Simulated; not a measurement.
# WSi2N4/WSi2N4 (MoSi2N4 type bilayer): band gap by G0W0 on PBEsol, part 3 of 3

How far does one-shot GW move the PBEsol gap of WSi2N4/WSi2N4 (MoSi2N4 type bilayer)?

PBEsol, then G0W0 on it, plane waves, PAW. Known limits of the many-body steps: not at the basis limit; coarse mesh for a sheet; no spin-orbit coupling.

So far. Step 3 (The PBEsol band structure): The gap is indirect, with the least direct gap 0.37 eV higher. Step 4 (G0W0 on the 9×9×1 mesh): The gap on the mesh goes from 2.05 eV to 2.89 eV, a correction of +0.83 eV. Between the two edge states, bare exchange in place of the xc potential would open the gap by 5.25 eV, and correlation takes back 4.41 eV.

### 5. Spin-orbit coupling

Spin-orbit coupling can split or shift the edges; a non-collinear run measures by how much.

This step: DFT, PBEsol with spin-orbit coupling, plane waves, PAW; PAW set soft_1.

input.yaml

```yaml
crystal:
  lattice:
    - [2.8823017228, 0.0, 0.0]
    - [-1.4411508614, 2.4961465133, 0.0]
    - [0.0, 0.0, 57.6]
  atoms:
    - { symbol: W, position: [0.0, 0.0, 0.4113375034] }
    - { symbol: "N", position: [0.3333333333, 0.6666666667, 0.4328991526] }
    - { symbol: "N", position: [0.3333333333, 0.6666666667, 0.3897601813] }
    - { symbol: Si, position: [0.3333333333, 0.6666666667, 0.4630005138] }
    - { symbol: Si, position: [0.3333333333, 0.6666666667, 0.3596381681] }
    - { symbol: "N", position: [0.6666666667, 0.3333333333, 0.4717574588] }
    - { symbol: "N", position: [0.6666666667, 0.3333333333, 0.3508165489] }
    - { symbol: W, position: [0.3333333333, 0.6666666667, 0.5886624966] }
    - { symbol: "N", position: [0.0, 0.0, 0.6102398187] }
    - { symbol: "N", position: [0.0, 0.0, 0.5671008474] }
    - { symbol: Si, position: [0.0, 0.0, 0.6403618319] }
    - { symbol: Si, position: [0.0, 0.0, 0.5369994862] }
    - { symbol: "N", position: [0.6666666667, 0.3333333333, 0.6491834511] }
    - { symbol: "N", position: [0.6666666667, 0.3333333333, 0.5282425412] }
  periodic: [true, true, false]
kpoints:
  mp_grid: { grid: [9, 9, 1] }
  band_path:
    path: [[0.0, 0.0, 0.0], [0.5, 0.0, 0.0], [0.3333333333, 0.3333333333, 0.0]]
    npoints: 1
hamiltonian:
  xc: pbesol
  pseudopotentials: { kind: paw_fr, paw: { folder: soft_1 }, xc_functional: pbe }
scf:
  occupations: { method: fixed }
  n_extra_bands: 16
magnetization:
  noncollinear: true
  spin_orbit: true
output:
  eigenvalues: true
  forces: true
  stress: true
  write_density: true
  write_potential: true
  elf: true
  volumetric_format: npy
```

Command:

```bash
$ dft run input.yaml --threads 3 --pin off --max-ram 92160MiB --backend cuda --events-out ev --progress --plain --runs-dir out --devices 1 --max-vram 13GiB
```

Numbers of over 12 decimals in the logs are rounded to 6 here.

The log of the run:

```text
[...]
GPUs: using 1 of 1 available (devices: 1).
[...]
non-collinear run that drives no moment, with spin-orbit: no starting moment large enough to seed its density (crystal.atoms[].spin), no starting occupations that ask for one, no magnetisation constraint and no magnetic field, so the semilocal B_xc is pinned to zero
[...]
GPU FFT provider: cuFFT
GPU libraries: cuBLAS 13.8.2, cuFFT 12.4.0, cuSOLVER 12.3.4
Crystal: 14 atoms, lattice volume = 414.412 Å³
Basis set: ecut = 420 eV, 8101 PW (Γ), exchange–correlation on 40×40×800 points (8 copies of the dense FFT grid, shifted against one another)
Bands: 100, of which v1, the nominal top of the filled ones, is band 84 counted from 1 (83 counted from 0)
Symmetry: 12 space group operations + 12 with time reversal
[...]
k-points: 12 of 81
Projection manifold: j_resolved (fully-relativistic pseudo-atomic orbitals)
[...]
GPU buffer pool allocated for 160000 grid points (all kernels)
[...]
SCF iter   1: F=—  HF=-26106.465324 eV  |F-HF|=—  |Δ(HF+E_count)|=         —  Δρ=1.03e-1  dr2=4.78e1  dr2_m=0.00e0 (ungated)  ethr=3.10e-3  |M|=0.00e0 ∫|m|=0.00e0 μB  |m|>n=0.0e0 m-floor=0.0e0 τ_xc=0.0e0  β_m=0.30  ⟨swp⟩=8.2  Hψ=4459  notcnv=0  defer=142
[...]
spin=Noncollinear: Resta preconditioning applied to the charge; magnetization (m_x, m_y, m_z) channels mix plain (no charge-response kernel on spin).
[...]
Internal energy: -26092.369005 eV  (E = F + TS)
E sigma→0 (E₀):  -26092.369005 eV
Fermi energy:    -5.140496 eV
[...]
--- Forces (eV/Å), atoms counted from 1 ---
  atom   1  W      0.00000000     0.00000000    -0.02579349
  atom   2  N      0.00000000    -0.00000000     0.00858963
  atom   3  N      0.00000000    -0.00000000    -0.01902209
  atom   4  Si     0.00000000    -0.00000000     0.00327587
  atom   5  Si     0.00000000    -0.00000000    -0.08300455
  atom   6  N      0.00000000     0.00000000     0.00649765
  atom   7  N      0.00000000     0.00000000    -0.03825168
  atom   8  W      0.00000000    -0.00000000     0.02579349
  atom   9  N      0.00000000     0.00000000     0.01902209
  atom  10  N      0.00000000     0.00000000    -0.00858963
  atom  11  Si     0.00000000     0.00000000     0.08300455
  atom  12  Si     0.00000000     0.00000000    -0.00327587
  atom  13  N     -0.00000000    -0.00000000     0.03825168
  atom  14  N      0.00000000    -0.00000000    -0.00649765
  max |Σ_I F_I| component: 1.85e-17 eV/Å
--- 2D stress c σ (N/m, compression-positive) ---
        7.030409       0.000000       0.000000
        0.000000       7.030409       0.000000
        0.000000       0.000000       0.000000
  P = ½ c Tr σ = 7.0304 N/m
--- Band table (eV; the first three rows and the last of 12) ---
  k-point 0: bands = [... 80 lower, -5.2117, -5.2117, -5.1405, -5.1405, -2.4026, -2.4026, -2.4025, -2.4025, ... 12 higher]
  k-point 1: bands = [... 80 lower, -5.4863, -5.4863, -5.4568, -5.4568, -2.5495, -2.5495, -2.4895, -2.4895, ... 12 higher]
  k-point 2: bands = [... 80 lower, -6.2907, -6.2907, -6.2810, -6.2810, -2.3936, -2.3936, -2.3417, -2.3417, ... 12 higher]
  k-point 11: bands = [... 80 lower, -5.7193, -5.7193, -5.3211, -5.3211, -3.1001, -3.1001, -3.0921, -3.0921, ... 12 higher]
  ° read free of the cell's end (the report's vacuum.weakly_bound_levels)
[key lines of the parts left out:]
SCF converged after 11 iterations
Magnetization: |M| = 0.0000 μB,  M = (+0.0000, +0.0000, +0.0000) μB
Free energy (F): -26092.369005 eV
```

Run time: 13 s. Hardware: 1 × NVIDIA H100 80GB HBM3 (shared by 6 runs) with 3 threads of AMD EPYC 7R13 (Zen 3), shared host; peak memory 1.4 GiB.

Numbers from this step:

* gap: 2.040 eV
* valence top at: Γ
* conduction bottom at: K
* least direct gap: 2.221 eV
* cell height: 57.60 Å
* thickness between outer atoms: 17.19 Å
* ionisation potential (top face): 5.140 eV
* electron affinity (top face): 3.100 eV

The gap stands −0.01 eV against PBEsol.

With spin-orbit coupling the PBEsol gap goes from 2.054 eV to 2.040 eV, a change of −0.014 eV, read at the same corners and edge points and on the mesh. Added to the G0W0 gap, 2.886 eV, it gives 2.872 eV.

### 6. Summary of results

| Item | Value |
| --- | --- |
| PBEsol gap | 2.05 eV, indirect |
| G0W0 gap on the mesh | 2.89 eV, from k = Γ to k = (0.333, 0.333, 0.000) |
| with the spin-orbit change | 2.87 eV |
| GW settings | 9×9×1 mesh, 611 empty bands, screening to 75 eV, PAW set soft_1 files |
| known limits | not at the basis limit; coarse mesh for a sheet |

**Reading.** G0W0 changes the gap by +0.83 eV, from 2.05 eV to 2.89 eV on the mesh: the valence edge shifts by +0.04 eV and the conduction edge by +0.87 eV on the run's own scale; in a sheet such absolute shifts are far from their band limit. Z is 0.78 and 0.78 at the edges, as usual for well-defined quasiparticles. The GW step took 3.6 min, about 16 times the 13 s of the PBEsol step. The run is at finite bands, cutoff and mesh; with a second rung (289 bands and 41 eV gave 2.93 eV, 653 bands and 75 eV 2.89 eV), a line in one over the bands estimates the limit at 2.85 eV on this mesh. The mesh in the plane is coarse for a sheet; gap and any exciton binding can still move on denser ones.

[Paths, hosts, dates, memory and timing lines, banners, echoed tables and standing remarks are left out of the program output.]

[Logs are printed without paths, hosts, clocks, repeated set-up lines and the standing remarks that a program may print on its own settings, such as how far it seeks lower states.]

[Runs of the session that timed out or met a known fault of the program may be left out.]

[Cells called generated may have been cut or substituted from an entry of the Crystallography Open Database or the Materials Project.]

[Hosts, paths, dates, database ids (printed as entryN), source tags and the programs' standing remarks are cut or masked in the printed files.]
